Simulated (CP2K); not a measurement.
# Near-edge X-ray absorption of ammonia by TDDFT, part 2 of 2

Wanted: line positions and strengths at the N K edge of ammonia.

CP2K 2026.2; core excitations of ammonia by linear-response TDDFT with core-valence separation.

So far. Step 4 (GW2X correction, N K edge): Against PBEh(45%) in aug-cc-pVTZ, the leading line moves by +4.59 eV, to 402.62 eV. Step 5 (Another functional, N K edge): Against PBEh(45%) in aug-cc-pVTZ, the leading line moves by +2.15 eV, to 400.18 eV; the strength of N1's goes from 0.0500 to 0.0615. The next line of N1 over the strength cut lies 1.21 eV higher, against 1.14.

## 6. GW2X on another functional, N K edge

Level of this step: core excitations by linear-response TDDFT with core-valence separation, all-electron GAPW, BHandHLYP, GW2X correction of the core level (CP2K).

Changed: functional from PBEh(45%) to BHandHLYP and GW2X switched on. The orbitals of the earlier run with this functional and basis are copied in, so most of the SCF is skipped.

run.inp reads:

```
&GLOBAL
  PROJECT mol
  RUN_TYPE ENERGY
  PRINT_LEVEL LOW
  PREFERRED_DIAG_LIBRARY SCALAPACK
&END GLOBAL
&FORCE_EVAL
  &DFT
    BASIS_SET_FILE_NAME EMSL_BASIS_SETS
    POTENTIAL_FILE_NAME POTENTIAL
    AUTO_BASIS RI_XAS MEDIUM
    CHARGE 0
    &MGRID
      CUTOFF 300
      REL_CUTOFF 50
      NGRIDS 5
    &END MGRID
    &QS
      METHOD GAPW
    &END QS
    &POISSON
      PERIODIC NONE
      PSOLVER WAVELET
    &END POISSON
    &SCF
      SCF_GUESS RESTART
      EPS_SCF 1.0E-07
      MAX_SCF 60
    &END SCF
    &XC
      &XC_FUNCTIONAL
        &HYB_GGA_XC_BHANDHLYP
        &END HYB_GGA_XC_BHANDHLYP
      &END XC_FUNCTIONAL
      &HF
        FRACTION 0.5
        &MEMORY
          MAX_MEMORY 3000
        &END MEMORY
      &END HF
    &END XC
    &XAS_TDP
      &DONOR_STATES
        DEFINE_EXCITED BY_INDEX
        ATOM_LIST 1
        STATE_TYPES 1s
        N_SEARCH 1
        LOCALIZE
      &END DONOR_STATES
      TAMM_DANCOFF T
      N_EXCITED 30
      GRID N 150 200
      &KERNEL
        RI_REGION 3
        &XC_FUNCTIONAL
          &HYB_GGA_XC_BHANDHLYP
          &END HYB_GGA_XC_BHANDHLYP
        &END XC_FUNCTIONAL
        &EXACT_EXCHANGE
          FRACTION 0.5
        &END EXACT_EXCHANGE
      &END KERNEL
      &GW2X
      &END GW2X
    &END XAS_TDP
    &LOCALIZE
    &END LOCALIZE
  &END DFT
  &SUBSYS
    &CELL
      ABC 10 10 10
      PERIODIC NONE
    &END CELL
    &TOPOLOGY
      &CENTER_COORDINATES
      &END CENTER_COORDINATES
    &END TOPOLOGY
    &COORD
      N    -0.000145   -0.007854    0.296627
      H    -0.580396   -0.740085   -0.118581
      H    -0.353209    0.876400   -0.076292
      H     0.933750   -0.128461   -0.101753
    &END COORD
    &KIND N
      BASIS_SET aug-cc-pVTZ
      POTENTIAL ALL
    &END KIND
    &KIND H
      BASIS_SET aug-cc-pVTZ
      POTENTIAL ALL
    &END KIND
  &END SUBSYS
&END FORCE_EVAL
```

The run is started by

```sh
$ OMP_NUM_THREADS=2 cp2k.psmp -i run.inp -o run.out
```

Numbers of over 12 decimals in the logs are rounded to 6 here.

The program printed:

```text
 [... SCF ...]
 Total energy:                                               -56.546469
 [...]
  # Start of calculations for donor state of type 1s for atom   1 of kind N
    The following localized MO(s) have been associated with the donor state(s)
    based on the overlap with the components of a minimal STO basis:
                                             Spin   MO index     overlap(sum)
                                                1          1          1.00235
[...]
4                        0.000010
      Final GW2X shift for this donor MO (eV):   1.633478
    Calculations done:
    First singlet XAS excitation energy (eV):                400.455680
    Ionization potentials for XPS (GW2X):                    403.897557
  !===========================================================================!
  !     End of TDDFPT driven X-rays absorption spectroscopy calculations      !
  !===========================================================================!
 ENERGY| Total FORCE_EVAL ( QS ) energy [hartree]            -56.216379
```

The job ended after 8.7 s (2 threads of Arm Neoverse V2, shared host; peak memory 1 GiB).

The closing ENERGY line (-56.216 Ha) differs from the SCF total energy (-56.546 Ha); it is printed after the GW2X step and isn't used here.

Against PBEh(45%) in aug-cc-pVTZ, the leading line moves by +3.78 eV, to 401.81 eV. The next line of N1 over the strength cut lies 1.21 eV higher, against 1.14.

| atom | GW2X shift (eV) | core ionisation energy (eV) | leading line (eV) | term value (eV) |
| --- | --- | --- | --- | --- |
| N1 | 1.63 | 403.90 | 401.81 | 2.09 |

## 7. Another functional, N K edge

Changed: functional from PBEh(45%) to PBE.

run.inp reads:

```
&GLOBAL
  PROJECT mol
  RUN_TYPE ENERGY
  PRINT_LEVEL LOW
  PREFERRED_DIAG_LIBRARY SCALAPACK
&END GLOBAL
&FORCE_EVAL
  &DFT
    BASIS_SET_FILE_NAME EMSL_BASIS_SETS
    POTENTIAL_FILE_NAME POTENTIAL
    AUTO_BASIS RI_XAS MEDIUM
    CHARGE 0
    &MGRID
      CUTOFF 300
      REL_CUTOFF 50
      NGRIDS 5
    &END MGRID
    &QS
      METHOD GAPW
    &END QS
    &POISSON
      PERIODIC NONE
      PSOLVER WAVELET
    &END POISSON
    &SCF
      SCF_GUESS ATOMIC
      EPS_SCF 1.0E-07
      MAX_SCF 60
    &END SCF
    &XC
      &XC_FUNCTIONAL
        &PBE
        &END PBE
      &END XC_FUNCTIONAL
    &END XC
    &XAS_TDP
      &DONOR_STATES
        DEFINE_EXCITED BY_INDEX
        ATOM_LIST 1
        STATE_TYPES 1s
        N_SEARCH 1
        LOCALIZE
      &END DONOR_STATES
      TAMM_DANCOFF T
      N_EXCITED 30
      GRID N 150 200
      &KERNEL
        RI_REGION 3
        &XC_FUNCTIONAL
          &PBE
          &END PBE
        &END XC_FUNCTIONAL
      &END KERNEL
    &END XAS_TDP
    &LOCALIZE
    &END LOCALIZE
  &END DFT
  &SUBSYS
    &CELL
      ABC 10 10 10
      PERIODIC NONE
    &END CELL
    &TOPOLOGY
      &CENTER_COORDINATES
      &END CENTER_COORDINATES
    &END TOPOLOGY
    &COORD
      N    -0.000145   -0.007854    0.296627
      H    -0.580396   -0.740085   -0.118581
      H    -0.353209    0.876400   -0.076292
      H     0.933750   -0.128461   -0.101753
    &END COORD
    &KIND N
      BASIS_SET aug-cc-pVTZ
      POTENTIAL ALL
    &END KIND
    &KIND H
      BASIS_SET aug-cc-pVTZ
      POTENTIAL ALL
    &END KIND
  &END SUBSYS
&END FORCE_EVAL
```

The program printed:

```text
 [... SCF ...]
 Total energy:                                               -56.511306
 [...]
  # Start of calculations for donor state of type 1s for atom   1 of kind N
    The following localized MO(s) have been associated with the donor state(s)
    based on the overlap with the components of a minimal STO basis:
                                             Spin   MO index     overlap(sum)
                                                1          1          1.00527
    The next best overlap for spin 1 is 0.00000 for MO with index    1
    Mulliken population analysis retricted to the associated MO(s) yields:
                                                  Spin  MO index     charge
                                                     1         1      1.006
    Calculations done:
    First singlet XAS excitation energy (eV):                379.565213
  !===========================================================================!
  !     End of TDDFPT driven X-rays absorption spectroscopy calculations      !
  !===========================================================================!
 ENERGY| Total FORCE_EVAL ( QS ) energy [hartree]            -56.511306
```

Elapsed: 12 s, on 2 threads; peak memory 0.72 GiB; 20 s of CPU time.

Against PBEh(45%) in aug-cc-pVTZ, the leading line moves by -17.34 eV, to 380.69 eV; the strength of N1's goes from 0.0500 to 0.0069, so the two may not be the same state.

## 8. Another basis, N K edge

Changed: basis from aug-cc-pVTZ to aug-pc-1.

run.inp reads:

```
&GLOBAL
  PROJECT mol
  RUN_TYPE ENERGY
  PRINT_LEVEL LOW
  PREFERRED_DIAG_LIBRARY SCALAPACK
&END GLOBAL
&FORCE_EVAL
  &DFT
    BASIS_SET_FILE_NAME EMSL_BASIS_SETS
    POTENTIAL_FILE_NAME POTENTIAL
    AUTO_BASIS RI_XAS MEDIUM
    CHARGE 0
    &MGRID
      CUTOFF 300
      REL_CUTOFF 50
      NGRIDS 5
    &END MGRID
    &QS
      METHOD GAPW
    &END QS
    &POISSON
      PERIODIC NONE
      PSOLVER WAVELET
    &END POISSON
    &SCF
      SCF_GUESS ATOMIC
      EPS_SCF 1.0E-07
      MAX_SCF 60
    &END SCF
    &XC
      &XC_FUNCTIONAL
        &HYB_GGA_XC_PBEH
          _BETA 0.45
        &END HYB_GGA_XC_PBEH
      &END XC_FUNCTIONAL
      &HF
        FRACTION 0.45
        &MEMORY
          MAX_MEMORY 3000
        &END MEMORY
      &END HF
    &END XC
    &XAS_TDP
      &DONOR_STATES
        DEFINE_EXCITED BY_INDEX
        ATOM_LIST 1
        STATE_TYPES 1s
        N_SEARCH 1
        LOCALIZE
      &END DONOR_STATES
      TAMM_DANCOFF T
      N_EXCITED 30
      GRID N 150 200
      &KERNEL
        RI_REGION 3
        &XC_FUNCTIONAL
          &HYB_GGA_XC_PBEH
            _BETA 0.45
          &END HYB_GGA_XC_PBEH
        &END XC_FUNCTIONAL
        &EXACT_EXCHANGE
          FRACTION 0.45
        &END EXACT_EXCHANGE
      &END KERNEL
    &END XAS_TDP
    &LOCALIZE
    &END LOCALIZE
  &END DFT
  &SUBSYS
    &CELL
      ABC 10 10 10
      PERIODIC NONE
    &END CELL
    &TOPOLOGY
      &CENTER_COORDINATES
      &END CENTER_COORDINATES
    &END TOPOLOGY
    &COORD
      N    -0.000145   -0.007854    0.296627
      H    -0.580396   -0.740085   -0.118581
      H    -0.353209    0.876400   -0.076292
      H     0.933750   -0.128461   -0.101753
    &END COORD
    &KIND N
      BASIS_SET aug-pc-1
      POTENTIAL ALL
    &END KIND
    &KIND H
      BASIS_SET aug-pc-1
      POTENTIAL ALL
    &END KIND
  &END SUBSYS
&END FORCE_EVAL
```

The program printed:

```text
 [... SCF ...]
 Total energy:                                               -56.488058
 [...]
  # Start of calculations for donor state of type 1s for atom   1 of kind N
    The following localized MO(s) have been associated with the donor state(s)
    based on the overlap with the components of a minimal STO basis:
                                             Spin   MO index     overlap(sum)
                                                1          1          0.99809
    The next best overlap for spin 1 is 0.00000 for MO with index    1
    Mulliken population analysis retricted to the associated MO(s) yields:
                                                  Spin  MO index     charge
                                                     1         1      0.999
    Calculations done:
    First singlet XAS excitation energy (eV):                396.634928
  !===========================================================================!
  !     End of TDDFPT driven X-rays absorption spectroscopy calculations      !
  !===========================================================================!
 ENERGY| Total FORCE_EVAL ( QS ) energy [hartree]            -56.488058
```

Wall time 12 s (2 threads); peak memory 0.8 GiB.

Against PBEh(45%) in aug-cc-pVTZ, the leading line moves by -0.04 eV, to 397.99 eV.

| atom | energy (eV) | states | strength, one atom |
| --- | --- | --- | --- |
| N1 (bonded to 3 H) | 396.63 | 1 | 0.0072 |
|  | 397.99 | 2 | 0.0492 |
|  | 399.13 | 1 | 0.0139 |
|  | 399.87 | 2 | 0.0270 |

## 9. Another basis, N K edge

Changed: basis from aug-cc-pVTZ to 6-311G**.

run.inp reads:

```
&GLOBAL
  PROJECT mol
  RUN_TYPE ENERGY
  PRINT_LEVEL LOW
  PREFERRED_DIAG_LIBRARY SCALAPACK
&END GLOBAL
&FORCE_EVAL
  &DFT
    BASIS_SET_FILE_NAME EMSL_BASIS_SETS
    POTENTIAL_FILE_NAME POTENTIAL
    AUTO_BASIS RI_XAS MEDIUM
    CHARGE 0
    &MGRID
      CUTOFF 300
      REL_CUTOFF 50
      NGRIDS 5
    &END MGRID
    &QS
      METHOD GAPW
    &END QS
    &POISSON
      PERIODIC NONE
      PSOLVER WAVELET
    &END POISSON
    &SCF
      SCF_GUESS ATOMIC
      EPS_SCF 1.0E-07
      MAX_SCF 60
    &END SCF
    &XC
      &XC_FUNCTIONAL
        &HYB_GGA_XC_PBEH
          _BETA 0.45
        &END HYB_GGA_XC_PBEH
      &END XC_FUNCTIONAL
      &HF
        FRACTION 0.45
        &MEMORY
          MAX_MEMORY 3000
        &END MEMORY
      &END HF
    &END XC
    &XAS_TDP
      &DONOR_STATES
        DEFINE_EXCITED BY_INDEX
        ATOM_LIST 1
        STATE_TYPES 1s
        N_SEARCH 1
        LOCALIZE
      &END DONOR_STATES
      TAMM_DANCOFF T
      N_EXCITED 30
      GRID N 150 200
      &KERNEL
        RI_REGION 3
        &XC_FUNCTIONAL
          &HYB_GGA_XC_PBEH
            _BETA 0.45
          &END HYB_GGA_XC_PBEH
        &END XC_FUNCTIONAL
        &EXACT_EXCHANGE
          FRACTION 0.45
        &END EXACT_EXCHANGE
      &END KERNEL
    &END XAS_TDP
    &LOCALIZE
    &END LOCALIZE
  &END DFT
  &SUBSYS
    &CELL
      ABC 10 10 10
      PERIODIC NONE
    &END CELL
    &TOPOLOGY
      &CENTER_COORDINATES
      &END CENTER_COORDINATES
    &END TOPOLOGY
    &COORD
      N    -0.000145   -0.007854    0.296627
      H    -0.580396   -0.740085   -0.118581
      H    -0.353209    0.876400   -0.076292
      H     0.933750   -0.128461   -0.101753
    &END COORD
    &KIND N
      BASIS_SET 6-311G**
      POTENTIAL ALL
    &END KIND
    &KIND H
      BASIS_SET 6-311G**
      POTENTIAL ALL
    &END KIND
  &END SUBSYS
&END FORCE_EVAL
```

The program printed:

```text
 [... SCF ...]
 Total energy:                                               -56.509012
 [...]
  # Start of calculations for donor state of type 1s for atom   1 of kind N
    The following localized MO(s) have been associated with the donor state(s)
    based on the overlap with the components of a minimal STO basis:
                                             Spin   MO index     overlap(sum)
                                                1          1          0.99993
    The next best overlap for spin 1 is 0.00000 for MO with index    1
    Mulliken population analysis retricted to the associated MO(s) yields:
                                                  Spin  MO index     charge
                                                     1         1      1.001
    Calculations done:
    First singlet XAS excitation energy (eV):                396.948866
  !===========================================================================!
  !     End of TDDFPT driven X-rays absorption spectroscopy calculations      !
  !===========================================================================!
 ENERGY| Total FORCE_EVAL ( QS ) energy [hartree]            -56.509012
```

Run time: 9.8 s. Hardware: 2 threads; peak memory 0.79 GiB; 16 s of CPU time.

Against PBEh(45%) in aug-cc-pVTZ, the leading line moves by +0.29 eV, to 398.32 eV; the strength of N1's goes from 0.0500 to 0.0870. The next line of N1 over the strength cut lies 6.34 eV higher, against 1.14.

| atom | energy (eV) | states | strength, one atom |
| --- | --- | --- | --- |
| N1 (bonded to 3 H) | 396.95 | 1 | 0.0094 |
|  | 398.32 | 2 | 0.0870 |
|  | 404.66 | 2 | 0.0060 |
|  | 408.39 | 1 | 0.0106 |

## 10. Scalar relativity, N K edge

Changed: relativity from none to ZORA.

run.inp reads:

```
&GLOBAL
  PROJECT mol
  RUN_TYPE ENERGY
  PRINT_LEVEL LOW
  PREFERRED_DIAG_LIBRARY SCALAPACK
&END GLOBAL
&FORCE_EVAL
  &DFT
    BASIS_SET_FILE_NAME EMSL_BASIS_SETS
    POTENTIAL_FILE_NAME POTENTIAL
    AUTO_BASIS RI_XAS MEDIUM
    CHARGE 0
    &MGRID
      CUTOFF 300
      REL_CUTOFF 50
      NGRIDS 5
    &END MGRID
    &QS
      METHOD GAPW
    &END QS
    &POISSON
      PERIODIC NONE
      PSOLVER WAVELET
    &END POISSON
    &SCF
      SCF_GUESS ATOMIC
      EPS_SCF 1.0E-07
      MAX_SCF 60
    &END SCF
    &RELATIVISTIC
      METHOD ZORA
      ZORA_TYPE MP
      TRANSFORMATION ATOM
    &END RELATIVISTIC
    &XC
      &XC_FUNCTIONAL
        &HYB_GGA_XC_PBEH
          _BETA 0.45
        &END HYB_GGA_XC_PBEH
      &END XC_FUNCTIONAL
      &HF
        FRACTION 0.45
        &MEMORY
          MAX_MEMORY 3000
        &END MEMORY
      &END HF
    &END XC
    &XAS_TDP
      &DONOR_STATES
        DEFINE_EXCITED BY_INDEX
        ATOM_LIST 1
        STATE_TYPES 1s
        N_SEARCH 1
        LOCALIZE
      &END DONOR_STATES
      TAMM_DANCOFF T
      N_EXCITED 30
      GRID N 150 200
      &KERNEL
        RI_REGION 3
        &XC_FUNCTIONAL
          &HYB_GGA_XC_PBEH
            _BETA 0.45
          &END HYB_GGA_XC_PBEH
        &END XC_FUNCTIONAL
        &EXACT_EXCHANGE
          FRACTION 0.45
        &END EXACT_EXCHANGE
      &END KERNEL
    &END XAS_TDP
    &LOCALIZE
    &END LOCALIZE
  &END DFT
  &SUBSYS
    &CELL
      ABC 10 10 10
      PERIODIC NONE
    &END CELL
    &TOPOLOGY
      &CENTER_COORDINATES
      &END CENTER_COORDINATES
    &END TOPOLOGY
    &COORD
      N    -0.000145   -0.007854    0.296627
      H    -0.580396   -0.740085   -0.118581
      H    -0.353209    0.876400   -0.076292
      H     0.933750   -0.128461   -0.101753
    &END COORD
    &KIND N
      BASIS_SET aug-cc-pVTZ
      POTENTIAL ALL
    &END KIND
    &KIND H
      BASIS_SET aug-cc-pVTZ
      POTENTIAL ALL
    &END KIND
  &END SUBSYS
&END FORCE_EVAL
```

The program printed:

```text
 [... SCF ...]
 Total energy:                                               -56.558287
 [...]
  # Start of calculations for donor state of type 1s for atom   1 of kind N
    The following localized MO(s) have been associated with the donor state(s)
    based on the overlap with the components of a minimal STO basis:
                                             Spin   MO index     overlap(sum)
                                                1          1          1.00980
    The next best overlap for spin 1 is 0.00000 for MO with index    1
    Mulliken population analysis retricted to the associated MO(s) yields:
                                                  Spin  MO index     charge
                                                     1         1      1.011
    Calculations done:
    First singlet XAS excitation energy (eV):                396.966744
  !===========================================================================!
  !     End of TDDFPT driven X-rays absorption spectroscopy calculations      !
  !===========================================================================!
 ENERGY| Total FORCE_EVAL ( QS ) energy [hartree]            -56.558287
```

The job ended after 18 s (2 threads; peak memory 1 GiB; 31 s of CPU time).

Against PBEh(45%) in aug-cc-pVTZ, the leading line moves by +0.31 eV, to 398.34 eV.

## 11. The N K edge level by level

| level | exact exchange (%) | N1 (eV) |
| --- | --- | --- |
| PBE | 0 | 380.69* |
| PBEh(45%) | 45 | 398.03* |
| BHandHLYP | 50 | 400.18* |
| PBEh(45%) + GW2X | 45 | 402.62* |
| BHandHLYP + GW2X | 50 | 401.81* |

Leading lines; a star marks one with a weaker line over the strength cut below it.

## 12. Outcome

```json
{
  "N 1s ionisation energy, PBEh(45%) + GW2X": "N1 404.17 eV",
  "N K edge, leading lines, PBEh(45%) + GW2X": "N1 402.62 eV"
}
```

ZORA raises the N K line by 0.31 eV in this basis. With GW2X the ionisation energy of N1 follows the functional less (404.17 and 403.90 eV) than the term value does (1.55 and 2.09 eV). Lines are vertical, at one geometry, with no vibrational structure. GW2X ionisation energies and lines can be off by 1 to 2 eV either way, and a good line position may hide errors that cancel. These values hold no scalar relativity, about 0.2 eV for N 1s. Rydberg lines, and the discretised continuum above threshold, depend on the basis and the box.

[Banner, clock and machine lines of the logs are left out without a mark of their own.]

[Logs are printed without paths, hosts, clocks, repeated set-up lines and the standing remarks that a program may print on its own settings, such as how far it seeks lower states.]

[Hosts, paths, dates, database ids (printed as entryN), source tags and the programs' standing remarks are cut or masked in the printed files.]
